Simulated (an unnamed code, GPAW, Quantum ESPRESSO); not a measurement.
## Simulated XPS, UPS and emission spectra of CaCu2S2

Wanted: projected DOS of CaCu2S2, weighted into photoemission and X-ray emission spectra, at several levels of theory.

Calculated with the unnamed code, Quantum ESPRESSO 7.5 and GPAW 26.7.0; DFT, PBE, plane-wave PAW, default files, scalar-relativistic, in the first sound run; inputs show where later runs differ.

## (1) The structure

Symmetry: P-3m1, No. 164, trigonal system. Conventional cell: a = 3.940 Å, b = 3.940 Å, c = 6.523 Å, α = 90.00°, β = 90.00°, γ = 120.00°. Cu has 4 S at 2.41 Å nearest. Ca has 6 S at 2.81 Å nearest. S has 4 Cu at 2.41 Å and 3 Ca at 2.81 Å nearest. Farther neighbours and most contacts between anions are not listed.

## (2) The base run

The base run gives the projected DOS, from which the spectra are built. The DOS is taken on a denser mesh than the density.

input.yaml reads:

```yaml
crystal:
  lattice:
    - [3.9399999606, 0.0, 0.0]
    - [-1.9699999803, 3.4121400568, 0.0]
    - [0.0, 0.0, 6.523]
  atoms:
    - { symbol: Cu, position: [0.6666666667, 0.3333333333, 0.62351] }
    - { symbol: Cu, position: [0.3333333333, 0.6666666667, 0.37649] }
    - { symbol: Ca, position: [0.0, 0.0, 0.0] }
    - { symbol: S, position: [0.6666666667, 0.3333333333, 0.2537] }
    - { symbol: S, position: [0.3333333333, 0.6666666667, 0.7463] }
kpoints:
  mp_grid: { grid: [6, 6, 4] }
  band_path:
    path:
      - [[0.0, 0.0, 0.0], [0.5, 0.0, 0.0], [0.333333, 0.333333, 0.0], [0.0, 0.0, 0.0], [0.0, 0.0, 0.5], [0.5, 0.0, 0.5], [0.333333, 0.333333, 0.5], [0.0, 0.0, 0.5]]
      - [[0.5, 0.0, 0.5], [0.5, 0.0, 0.0]]
      - [[0.333333, 0.333333, 0.5], [0.333333, 0.333333, 0.0]]
    npoints: 10
scf:
  occupations: { method: fermi_dirac, width: 0.02 }
  n_extra_bands: 14
hamiltonian:
  xc: pbe
  pseudopotentials: { kind: paw }
output:
  forces: true
  stress: true
  dos:
    projected: true
    de: 0.05
    e_range: [-30, 12]
    nscf_kmesh: { grid: [12, 12, 8] }
  fatbands: true
```

Run with:

```bash
dft run input.yaml --threads 4 --pin off --max-ram 8192MiB --backend cpu --events-out ev --progress --plain --runs-dir out
```

Numbers of over 12 decimals in the logs are rounded to 6 here.

Output:

```text
scf.n_extra_bands = 14 over 30 filled bands (N_el = 60.0): the run solves 44 bands
Engine: dft, x86_64-unknown-linux-gnu
Pseudopotentials: kind: paw
Pseudopotential: Cu, paw, valence charge 19, recommended cutoff 420 eV (normal), Cu.paw
Pseudopotential: Ca, paw, valence charge 10, recommended cutoff 420 eV (normal), Ca.paw
Pseudopotential: S, paw, valence charge 6, recommended cutoff 420 eV (normal), S.paw
Functional definition: PBE
  parameter kappa = 0.804
  parameter beta = 0.066725
  exchange = pbe_x(kappa = kappa, mu = beta*pi^2/3)
  correlation = pbe_c(beta = beta)
Crystal: 5 atoms, lattice volume = 87.694 Å³
Basis set: ecut = 420 eV, 1761 PW (Γ), exchange–correlation on 54×54×90 points (8 copies of the dense FFT grid, shifted against one another)
Bands: 44, of which v1, the nominal top of the filled ones, is band 30 counted from 1 (29 counted from 0)
Symmetry: 12 space group operations
Space group: P-3m1 (ITA 164), of the structure as read, at distance tolerance 4.4e-5 Å
k-points: 24 of 144
Non-local potential: Cu, projectors of the file, l = 0: 3, l = 1: 2, l = 2: 3, l = 3: 1
Non-local potential: Ca, projectors of the file, l = 0: 3, l = 1: 2, l = 2: 2
Non-local potential: S, projectors of the file, l = 0: 2, l = 1: 2, l = 2: 2
PAW form: soft (Blöchl's): semilocal exchange-correlation on the pseudo side does not see the compensation charge
PAW one-centre angular grid: Cu, 590 points (default); XC on 64 Gauss nodes
PAW one-centre angular grid: Ca, 110 points (default); XC on 64 Gauss nodes
PAW one-centre angular grid: S, 110 points (default); XC on 64 Gauss nodes
Initial density: superposition of atomic densities (neutral atoms: chi_scale 0, normalization atom), corrected by the library's trained network
Initial wavefunctions: pseudopotential atomic-orbital guess
Functional: x = pbe(κ = 0.804, μ = 0.219515), c = pbe(β = 0.066725)
SCF iter   1: F=—  HF=-16876.010346 eV  |F-HF|=—  |Δ(HF+E_count)|=         —  Δρ=1.70e-3  dr2=2.68e-3  ethr=1.77e-3  ⟨swp⟩=7.7  Hψ=4859  notcnv=0  defer=49
preconditioner: auto → Resta (q_TF=auto, 2.561 Å⁻¹)  ε∞=5.4  [insulator: Δε(μ)=1.075 eV  Ē_g=12.295 eV  σ=0.020 eV  W_gap=1.00  n_scr=22 (ndim 8)  ℏωp=25.7 eV  f_vac=0.020  D(μ)=0.00/eV (n_scr^D=0)  ε∞_Penn≈5.4]
SCF iter   2: F=—  HF=-16876.011713 eV  |F-HF|=—  |Δ(HF+E_count)|=   1.37e-3  Δρ=2.51e-3  dr2=4.62e-3  ethr=4.47e-6  ⟨swp⟩=2.0  Hψ=1947  notcnv=0  defer=159
SCF iter   3: F=—  HF=-16876.010957 eV  |F-HF|=—  |Δ(HF+E_count)|=   7.56e-4  Δρ=5.43e-4  dr2=4.75e-4  ethr=4.47e-6  ⟨swp⟩=2.0  Hψ=1323  notcnv=0  defer=159
SCF iter   4: F=—  HF=-16876.010987 eV  |F-HF|=—  |Δ(HF+E_count)|=   2.96e-5  Δρ=4.39e-4  dr2=1.21e-4  ethr=7.92e-7  ⟨swp⟩=2.0  Hψ=1424  notcnv=0  defer=159
SCF iter   5: F=—  HF=-16876.010979 eV  |F-HF|=—  |Δ(HF+E_count)|=   7.50e-6  Δρ=8.86e-5  dr2=6.39e-6  ethr=2.02e-7  ⟨swp⟩=2.0  Hψ=1165  notcnv=0  defer=159
SCF iter   6: F=—  HF=-16876.010868 eV  |F-HF|=—  |Δ(HF+E_count)|=   1.12e-4  Δρ=4.43e-5  dr2=1.97e-6  ethr=1.06e-8  ⟨swp⟩=2.3  Hψ=1192  notcnv=0  defer=159
SCF iter   7: F=-16876.010867 eV  HF=-16876.010867 eV  |F-HF|=4.68e-8  |Δ(HF+E_count)|=   1.87e-7  Δρ=4.31e-6  dr2=6.44e-8  ethr=1.67e-10  ⟨swp⟩=8.6  Hψ=4995  notcnv=0
SCF 1 converged in 7 iterations: F = -16876.010867 eV  dr2 = 6.44e-8
  greatest PAW one-centre occupation: 1.000 electrons in one spin orbital (limit 2), on the Cu atom at site 1 (counted from 0), in its partial waves of l = 0
NSCF: frozen V_eff on 93 k-points
NSCF: frozen V_eff on 131 k-points
SCF converged after 7 iterations
Free energy (F): -16876.010867 eV
Harris-Foulkes:  -16876.010867 eV  (|F-HF|=4.68e-8)
Internal energy: -16876.010867 eV  (E = F + TS)
E sigma→0 (E₀):  -16876.010867 eV
Fermi energy:    10.532950 eV
--- Per-component energies (eV) ---
  E_band       = -1027.853571
  E_kinetic    = 1095.675342
  E_local      = -12430.709029  (includes V_loc(G=0)·N_el)
  E_nonlocal   = 919.887996
  E_hartree    = 5487.318026
  E_xc         = -510.181796
  E_vxc        = -576.810629  (∫ρ·V_xc dr)
  E_paw        = -5402.342344  (= ΣΔE_a)
  E_vpaw       = -1010.523947  (= ΣTr[D̂ρ^β])
  E_aug_tail   = 0.000607  (compensation charges beyond the density's cutoff)
  E_ewald      = -6035.659669
  E_smearing   = -0.000000  (= −TS)
  E_closure    = 0.000000  (closes the sum)
  Σ components = -16876.010867   (vs F -16876.010867, Δ=0.00e0)
--- Forces (eV/Å), atoms counted from 1 ---
  atom   1  Cu     0.00000000     0.00000000     0.00422057
  atom   2  Cu     0.00000000     0.00000000    -0.00422057
  atom   3  Ca    -0.00000000     0.00000000     0.00000000
  atom   4  S     -0.00000000    -0.00000000     0.25856456
  atom   5  S      0.00000000     0.00000000    -0.25856456
  max |Σ_I F_I| component: 2.31e-18 eV/Å
--- Stress (GPa, compression-positive) ---
       -0.782907       0.000000      -0.000000
        0.000000      -0.782907       0.000000
        0.000000       0.000000      -0.564773
  P = ⅓ Tr σ = -0.7102 GPa (-7.102 kbar)
--- Band table (eV; the first three rows and the last of 24) ---
  k-point 0: bands = [... 26 lower, 9.3523, 9.8489, 9.9876, 9.9876, 11.0644, 12.2351, 12.7738, 13.2566, ... 10 higher]
  k-point 1: bands = [... 26 lower, 9.3790, 9.4836, 9.8564, 9.8564, 11.7659, 12.1905, 13.0661, 13.3242, ... 10 higher]
  k-point 2: bands = [... 26 lower, 9.4254, 9.4254, 9.7108, 9.7108, 11.9737, 12.3344, 13.3243, 13.3243, ... 10 higher]
  k-point 23: bands = [... 26 lower, 8.2301, 8.8683, 8.8683, 9.2071, 13.0999, 13.0999, 14.1487, 14.6046, ... 10 higher]
```

Elapsed: 2.9 s, on 4 threads of AMD EPYC 9B45 (Zen 5), shared host; peak memory 0.6 GiB; 11 s of CPU time.

Numbers from this step:

```yaml
free_energy: -16876.0109 eV
fermi_energy: 10.53 eV
symmetry_operations: 12
pressure: -0.7102 GPa
gap_on_the_k_mesh: 1.077 eV
zero_of_energy: valence-band maximum
share_of_occupied_states_in_no_projected_shell: 0.0165 of the occupied states in the window
gap_on_the_path: 1.077 eV
least_direct_gap_on_the_path: 1.077 eV
valence_top_on_path: 0 eV
```

Electronic bands along the path, in eV, zero at the valence-band maximum; v1 is the highest filled band, c1 the lowest empty one:

| point | v4 | v3 | v2 | v1 | c1 | c2 | c3 | c4 |
| --- | --- | --- | --- | --- | --- | --- | --- | --- |
| Γ | -0.64 | -0.14 | 0.00 | 0.00 | 1.08 | 2.25 | 2.79 | 3.27 |
| halfway | -1.18 | -0.97 | -0.55 | -0.44 | 2.29 | 2.48 | 4.08 | 4.12 |
| M | -1.63 | -1.59 | -1.42 | -0.62 | 2.02 | 3.27 | 3.99 | 5.05 |
| halfway | -1.59 | -1.48 | -1.39 | -0.59 | 2.71 | 3.29 | 3.93 | 4.53 |
| K | -1.78 | -1.40 | -1.40 | -0.61 | 3.52 | 3.57 | 3.57 | 4.15 |
| halfway | -1.30 | -1.12 | -0.84 | -0.35 | 2.47 | 3.00 | 3.38 | 4.29 |
| Γ | -0.64 | -0.14 | 0.00 | 0.00 | 1.08 | 2.25 | 2.79 | 3.27 |
| halfway | -0.61 | -0.50 | -0.13 | -0.13 | 1.78 | 2.20 | 3.08 | 3.34 |
| A | -0.56 | -0.56 | -0.28 | -0.28 | 1.99 | 2.35 | 3.34 | 3.34 |
| halfway | -1.16 | -0.96 | -0.68 | -0.48 | 2.32 | 2.93 | 3.52 | 3.78 |
| L | -1.61 | -1.58 | -0.76 | -0.47 | 1.98 | 2.96 | 3.00 | 4.25 |
| halfway | -1.66 | -1.39 | -0.84 | -0.67 | 2.41 | 3.35 | 3.75 | 3.92 |
| H | -1.76 | -1.12 | -1.12 | -0.78 | 3.11 | 3.11 | 4.16 | 4.62 |
| halfway | -1.38 | -1.00 | -0.73 | -0.61 | 2.63 | 3.16 | 3.33 | 3.55 |
| A | -0.56 | -0.56 | -0.28 | -0.28 | 1.99 | 2.35 | 3.34 | 3.34 |
| jump to L | -1.61 | -1.58 | -0.76 | -0.47 | 1.98 | 2.96 | 3.00 | 4.25 |
| halfway | -1.61 | -1.60 | -1.11 | -0.54 | 2.02 | 2.92 | 4.02 | 4.29 |
| M | -1.63 | -1.59 | -1.42 | -0.62 | 2.02 | 3.27 | 3.99 | 5.05 |
| jump to H | -1.76 | -1.12 | -1.12 | -0.78 | 3.11 | 3.11 | 4.16 | 4.62 |
| halfway | -1.77 | -1.26 | -1.26 | -0.70 | 3.33 | 3.33 | 3.81 | 4.39 |
| K | -1.78 | -1.40 | -1.40 | -0.61 | 3.52 | 3.57 | 3.57 | 4.15 |

Of the projections kept (Cu s, Cu d, Ca s, S s, S p, not projected), the largest for each band there; the rest of the weight can lie on other orbitals:

| point | v4 | v3 | v2 | v1 | c1 | c2 | c3 | c4 |
| --- | --- | --- | --- | --- | --- | --- | --- | --- |
| Γ | Cu d 0.64 | S p 0.50 | S p 0.55 | S p 0.55 | S s 0.40 | Cu s 0.71 | not projected 0.99 | not projected 1.00 |
| M | Cu d 0.81 | Cu d 0.91 | Cu d 0.85 | Cu d 0.64 | not projected 0.66 | Cu s 0.47 | not projected 0.48 | not projected 0.95 |
| K | Cu d 0.94 | Cu d 0.79 | Cu d 0.79 | Cu d 0.70 | not projected 0.96 | not projected 0.44 | not projected 0.44 | not projected 0.92 |
| Γ | Cu d 0.64 | S p 0.50 | S p 0.55 | S p 0.55 | S s 0.40 | Cu s 0.71 | not projected 0.99 | not projected 1.00 |
| A | Cu d 0.50 | Cu d 0.50 | Cu d 0.57 | Cu d 0.57 | Cu s 0.50 | Cu s 0.42 | not projected 0.98 | not projected 0.98 |
| L | Cu d 0.92 | Cu d 0.85 | Cu d 0.55 | Cu d 0.61 | not projected 0.91 | not projected 0.94 | Cu s 0.43 | Cu s 0.48 |

The DOS has structure finer than the step of the table below, so its rows give means over 2 eV, whole bins alone (the curve runs from -23.2 to 8.42 eV). Peaks (eV: height): total -21.7: 34.2, -4.0: 18.7, -2.0: 18.1, -1.8: 21.5; Cu 3d -2.5: 17.6, -2.2: 7.76, -2.0: 17.0, -1.8: 20.7; S 3p -5.6: 5.62, -4.0: 12.4, -0.6: 3.79; S 3s -13.0: 10.4; Cu 4s -13.2: 0.574, -5.6: 1.76, 3.0: 0.979, 3.7: 1.03.

* holds the states left over by the projection beside any projected weight of its own, shared among the starred shells. DOS against E, zero at the valence-band maximum; means over each step; 7 of 10 lines; values in states/eV/cell:

| E (eV) | total | Cu 3d | S 3p | S 3s | Cu 4s | Cu 4p* | Ca 4s |
| --- | --- | --- | --- | --- | --- | --- | --- |
| -22 | 3.00 | 1.0e-3 | 0.0237 | 0.0101 | 0.00523 | 1.5e-5 | 0.00313 |
| -20 | 0 | 0 | 0 | 0 | 0 | 0 | 0 |
| -18 | 0 | 0 | 0 | 0 | 0 | 0 | 0 |
| -16 | 0 | 0 | 0 | 0 | 0 | 0 | 0 |
| -14 | 1.37 | 0.0296 | 0.00409 | 1.09 | 0.159 | 7.2e-4 | 0.0724 |
| -12 | 0.633 | 0.0216 | 6.5e-4 | 0.579 | 0.0115 | 3.3e-4 | 0.0118 |
| -10 | 0 | 0 | 0 | 0 | 0 | 0 | 0 |
| -8 | 0 | 0 | 0 | 0 | 0 | 0 | 0 |
| -6 | 1.77 | 0.167 | 1.14 | 0.0421 | 0.335 | 0.0128 | 0.0585 |
| -4 | 4.23 | 1.18 | 2.83 | 0.0198 | 0.0511 | 0.0608 | 0.0391 |
| -2 | 7.88 | 7.16 | 0.456 | 0.0392 | 0.0443 | 0.109 | 0.0163 |
| 0 | 2.12 | 1.29 | 0.716 | 0.0160 | 0.00961 | 0.0538 | 0.0115 |
| 2 | 1.47 | 0.0506 | 0.120 | 0.0914 | 0.282 | 0.576 | 0.0577 |
| 4 | 4.37 | 0.0535 | 0.263 | 0.0765 | 0.635 | 2.10 | 0.191 |
| 6 | 3.37 | 0.0200 | 0.179 | 0.0178 | 0.193 | 1.84 | 0.195 |

Sums over each group's atoms; a table of it gives point samples, which can step over narrow peaks. The DOS of the group by E, zero at the valence-band maximum; values in states/eV:

| E (eV) | Cu1: Cu 3d | S4: S 3p | S4: S 3s | Cu1: Cu 4s | Ca3: Ca 4s | Ca3: Ca 4p | Ca3: Ca 3p |
| --- | --- | --- | --- | --- | --- | --- | --- |
| -15 | 0 | 0 | 0 | 0 | 0 | 0 | 0 |
| -14 | 1.1e-4 | 3.1e-4 | 0.0550 | 0.0225 | 0.0156 | 1.9e-4 | 0 |
| -13 | 0.238 | 0.0106 | 6.64 | 0.286 | 0.184 | 0.0544 | 0 |
| -12 | 0 | 0 | 0 | 0 | 0 | 0 | 0 |
| -11 | 0 | 0 | 0 | 0 | 0 | 0 | 0 |
| -10 | 0 | 0 | 0 | 0 | 0 | 0 | 0 |
| -9 | 0 | 0 | 0 | 0 | 0 | 0 | 0 |
| -8 | 0 | 0 | 0 | 0 | 0 | 0 | 0 |
| -7 | 0 | 0 | 0 | 0 | 0 | 0 | 0 |
| -6 | 0.0565 | 0.426 | 0.0111 | 0.134 | 0.0432 | 9.3e-4 | 0 |
| -5 | 0.231 | 0.737 | 0.0269 | 0.113 | 0.0618 | 0.00317 | 0 |
| -4 | 4.50 | 9.87 | 0.0603 | 0.0590 | 0.0125 | 0.0417 | 0 |
| -3 | 0 | 0 | 0 | 0 | 0 | 0 | 0 |
| -2 | 10.6 | 0.300 | 0.0269 | 0.0162 | 0.0256 | 0.00337 | 0 |
| -1 | 3.40 | 1.27 | 0.0540 | 0.0479 | 0.0190 | 0.00222 | 0 |
| 0 | 0.129 | 0.132 | 8.5e-4 | 0.00199 | 1.5e-4 | 3.0e-4 | 0 |
| 1 | 0 | 1.7e-5 | 1.4e-4 | 1.2e-4 | 8.3e-5 | 6.7e-8 | 0 |
| 2 | 0.0522 | 0.0793 | 0.0760 | 0.136 | 0.0546 | 5.9e-4 | 0 |
| 3 | 0.0744 | 0.336 | 0.170 | 0.821 | 0.142 | 0.00261 | 0 |
| 4 | 0.0567 | 0.313 | 0.0744 | 0.860 | 0.196 | 0.00150 | 0 |
| 5 | 0.0378 | 0.206 | 0.0281 | 0.244 | 0.200 | 9.6e-4 | 0 |
| 6 | 0.0218 | 0.192 | 0.0205 | 0.174 | 0.201 | 5.9e-4 | 0 |
| 7 | 0.0143 | 0.197 | 0.0108 | 0.197 | 0.223 | 3.7e-4 | 0 |
| 8 | 0.0102 | 0.109 | 0.00848 | 0.114 | 0.178 | 2.0e-4 | 0 |

This run's widths, added to any smearing of the DOS itself: Gaussian 0.35 eV, Lorentzian 0.1 eV plus 0.03 an eV of depth. Intensity against binding energy, zero at the valence-band maximum; values in % of the maximum within 13 eV:

| binding energy (eV) | 21.2 eV | 60 eV | 1486.7 eV | 9251.7 eV |
| --- | --- | --- | --- | --- |
| -1 | 0.879 | 0.657 | 0.717 | 0.294 |
| 0 | 7.53 | 4.72 | 5.09 | 1.81 |
| 1 | 50.1 | 37.9 | 39.5 | 13.3 |
| 2 | 89.7 | 89.7 | 89.6 | 22.3 |
| 3 | 9.33 | 7.36 | 7.67 | 2.37 |
| 4 | 96.8 | 36.3 | 44.0 | 19.5 |
| 5 | 19.6 | 6.13 | 8.93 | 9.52 |
| 6 | 11.5 | 2.97 | 5.16 | 8.18 |
| 7 | 1.15 | 0.444 | 0.702 | 0.873 |
| 8 | 0.521 | 0.249 | 0.447 | 0.641 |
| 9 | 0.312 | 0.184 | 0.414 | 0.754 |
| 10 | 0.212 | 0.168 | 0.508 | 1.15 |
| 11 | 0.155 | 0.211 | 0.870 | 2.36 |
| 12 | - | 0.548 | 2.84 | 8.63 |
| 13 | - | 5.82 | 32.5 | 103 |
| 14 | - | 0.961 | 5.54 | 17.8 |
| 15 | - | 0.219 | 1.17 | 3.19 |
| 16 | - | 0.130 | 0.697 | 1.49 |
| 17 | - | 0.113 | 0.656 | 1.04 |
| 18 | - | 0.128 | 0.839 | 1.02 |
| 19 | - | 0.194 | 1.41 | 1.41 |
| 20 | - | 0.435 | 3.40 | 3.08 |
| 21 | - | 2.27 | 18.4 | 16.0 |
| 22 | - | 4.34 | 35.3 | 30.5 |
| 23 | - | 0.595 | 4.75 | 4.17 |

Maxima picked by a test of local sharpness, so broad peaks and shoulders can be missing; peaks within 0.45 eV of a curve's cut are left out. Valence peaks, by row:

| photon energy (eV) | binding energy (eV) | height (% of the maximum within 13 eV) | main shell | its share (%) |
| --- | --- | --- | --- | --- |
| 21.2 | 5.5 | 35.13 | S 3p | 87.21 |
| 21.2 | 4 | 98.34 | S 3p | 72.63 |
| 21.2 | 1.8 | 100 | Cu 3d | 92.13 |
| 21.2 | 0.6505 | 56.96 | Cu 3d | 56.91 |
| 60 | 21.65 | 6.988 | Ca 3p | 98.25 |
| 60 | 13.05 | 5.962 | S 3s | 82.97 |
| 60 | 5.5 | 8.805 | S 3p | 49.85 |
| 60 | 4 | 36.94 | Cu 3d | 70.75 |
| 60 | 1.85 | 100 | Cu 3d | 98.7 |
| 60 | 0.6505 | 38.44 | Cu 3d | 90.26 |
| 1487 | 21.65 | 56.95 | Ca 3p | 99.35 |
| 1487 | 13.05 | 33.33 | S 3s | 94.13 |
| 1487 | 5.5 | 15.44 | S 3p | 49.77 |
| 1487 | 4 | 44.69 | Cu 3d | 57.98 |
| 1487 | 1.8 | 100 | Cu 3d | 97.77 |
| 1487 | 0.6505 | 40.69 | Cu 3d | 84.54 |
| 9252 | 21.65 | 49.15 | Ca 3p | 98.12 |
| 9252 | 13.05 | 105.8 | S 3s | 94.95 |
| 9252 | 5.55 | 24.79 | Cu 4s | 58.97 |
| 9252 | 4.05 | 19.81 | S 3p | 54.86 |
| 9252 | 1.8 | 25.56 | Cu 3d | 85.06 |
| 9252 | 0.6505 | 13.61 | Cu 3d | 56.21 |

The intensity has structure finer than the step of the table below, so its rows give means over 1 eV, whole bins alone (the curve runs from -23.2 to 1.42 eV). Peaks (eV: height): Cu L-alpha -1.9: 100.0; S K-beta -4.1: 99.8, -0.8: 35.6; S K-beta, E along x -4.1: 100.0, -0.7: 35.3; S K-beta, E along y -4.1: 100.0, -0.7: 35.3; S K-beta, E along z -4.1: 99.4, -1.0: 37.4.

Shapes are the site's partial DOS without matrix elements, which overweights lines from ligand s bands. Intensity against emission energy less the core level's binding energy, zero at the valence-band maximum; means over each step; values in % of the unpolarised maximum:

| emission energy less the core level's binding energy (eV) | Cu L-alpha | S K-beta | S K-beta, E along x | S K-beta, E along y | S K-beta, E along z | S L2,3 |
| --- | --- | --- | --- | --- | --- | --- |
| -22 | 0.0812 | 0.615 | 0.603 | 0.603 | 0.638 | 0.540 |
| -21 | 0.0874 | 0.523 | 0.524 | 0.524 | 0.522 | 0.441 |
| -20 | 0.0919 | 0.254 | 0.254 | 0.254 | 0.254 | 0.271 |
| -19 | 0.103 | 0.203 | 0.202 | 0.202 | 0.205 | 0.327 |
| -18 | 0.118 | 0.208 | 0.206 | 0.206 | 0.210 | 0.465 |
| -17 | 0.138 | 0.230 | 0.228 | 0.228 | 0.235 | 0.741 |
| -16 | 0.169 | 0.267 | 0.263 | 0.263 | 0.275 | 1.40 |
| -15 | 0.232 | 0.326 | 0.315 | 0.315 | 0.348 | 4.01 |
| -14 | 0.471 | 0.449 | 0.405 | 0.405 | 0.537 | 30.6 |
| -13 | 0.855 | 0.576 | 0.513 | 0.513 | 0.703 | 83.7 |
| -12 | 0.523 | 0.628 | 0.608 | 0.608 | 0.669 | 18.0 |
| -11 | 0.421 | 0.801 | 0.795 | 0.795 | 0.813 | 2.82 |
| -10 | 0.496 | 1.12 | 1.12 | 1.12 | 1.13 | 1.18 |
| -9 | 0.655 | 1.72 | 1.72 | 1.72 | 1.73 | 0.663 |
| -8 | 0.949 | 3.08 | 3.08 | 3.08 | 3.09 | 0.443 |
| -7 | 1.65 | 8.14 | 8.14 | 8.14 | 8.14 | 0.409 |
| -6 | 4.27 | 34.1 | 33.9 | 33.9 | 34.4 | 2.00 |
| -5 | 11.0 | 64.0 | 64.0 | 64.0 | 64.0 | 2.34 |
| -4 | 22.8 | 88.6 | 88.8 | 88.8 | 88.0 | 1.24 |
| -3 | 39.9 | 30.3 | 30.7 | 30.7 | 29.5 | 0.501 |
| -2 | 92.2 | 19.0 | 18.6 | 18.6 | 20.0 | 1.82 |
| -1 | 62.0 | 32.3 | 31.2 | 31.2 | 34.7 | 2.41 |
| 0 | 19.9 | 18.8 | 19.7 | 19.7 | 17.0 | 0.605 |

The spectra weight each projected shell by its atomic cross section (Dirac–Hartree–Slater) and angular factor, for unpolarised light with the analyser at 54.7° from the beam. Broadening, on top of any smearing of the DOS itself: a Gaussian of 0.35 eV and a Lorentzian of 0.1 eV plus 0.03 times the binding energy (full widths), Fermi edge at 300 K. Curves are cut 10 eV under the photon energy, above any shell that the free atom's threshold puts out of reach, or at the lower edge of the window: 11.2 eV at 21.2 eV, 23.2 eV at 60 eV, 23.2 eV at 1486.7 eV and 23.2 eV at 9251.7 eV. A star in tables and legends marks shells that hold the states left over by the projection (1.7 % of the filled ones), a stand-in for orbitals that the files don't project on. Dipole terms alone, which is rough above 3 keV; no background, satellites or final-state effects.

Share of each shell in the spectrum's area (%), by photon energy:

| shell | 21.2 eV | 60 eV | 1486.7 eV | 9251.7 eV |
| --- | --- | --- | --- | --- |
| Cu 4s | 0.1 | 0.1 | 1.2 | 8.4 |
| Cu 3d | 56.7 | 83.8 | 54.1 | 14.3 |
| Ca 3p | 0.0 | 4.3 | 23.1 | 23.3 |
| S 3s | 0.0 | 2.9 | 12.1 | 46.0 |
| S 3p | 40.3 | 8.0 | 9.1 | 6.6 |
| Ca 3d* | 2.8 | 0.7 | 0.0 | 0.0 |

Cross sections used, in Mb an electron:

| shell | 21.2 eV | 60 eV | 1486.7 eV | 9251.7 eV |
| --- | --- | --- | --- | --- |
| Cu 4s | 0.027 | 0.028 | 2.8e-4 | 5.4e-6 |
| Cu 3d | 0.80 | 1.0 | 8.0e-4 | 5.7e-7 |
| Ca 3p | - | 0.17 | 0.0011 | 3.2e-6 |
| S 3s | - | 0.19 | 9.8e-4 | 1.0e-5 |
| S 3p | 1.1 | 0.18 | 2.5e-4 | 5.0e-7 |
| Ca 3d* | 3.3 | 0.77 | 3.2e-5 | 1.3e-8 |

At this level the gap is 1.08 eV on the path.

[end of part 1 of 9]

[Logs are printed without paths, hosts, clocks, repeated set-up lines and the standing remarks that a program may print on its own settings, such as how far it seeks lower states.]

[Hosts, paths, dates, database ids (printed as entryN), source tags and the programs' standing remarks are cut or masked in the printed files.]

[Maps of the electrostatic potential energy from the unnamed code leave out the sawtooth potential of an applied field or a dipole correction, so their vacuum need not be flat; work functions include it.]

[Peak lists hold at most the 14 tallest peaks of each spectrum; further lines can be left out.]
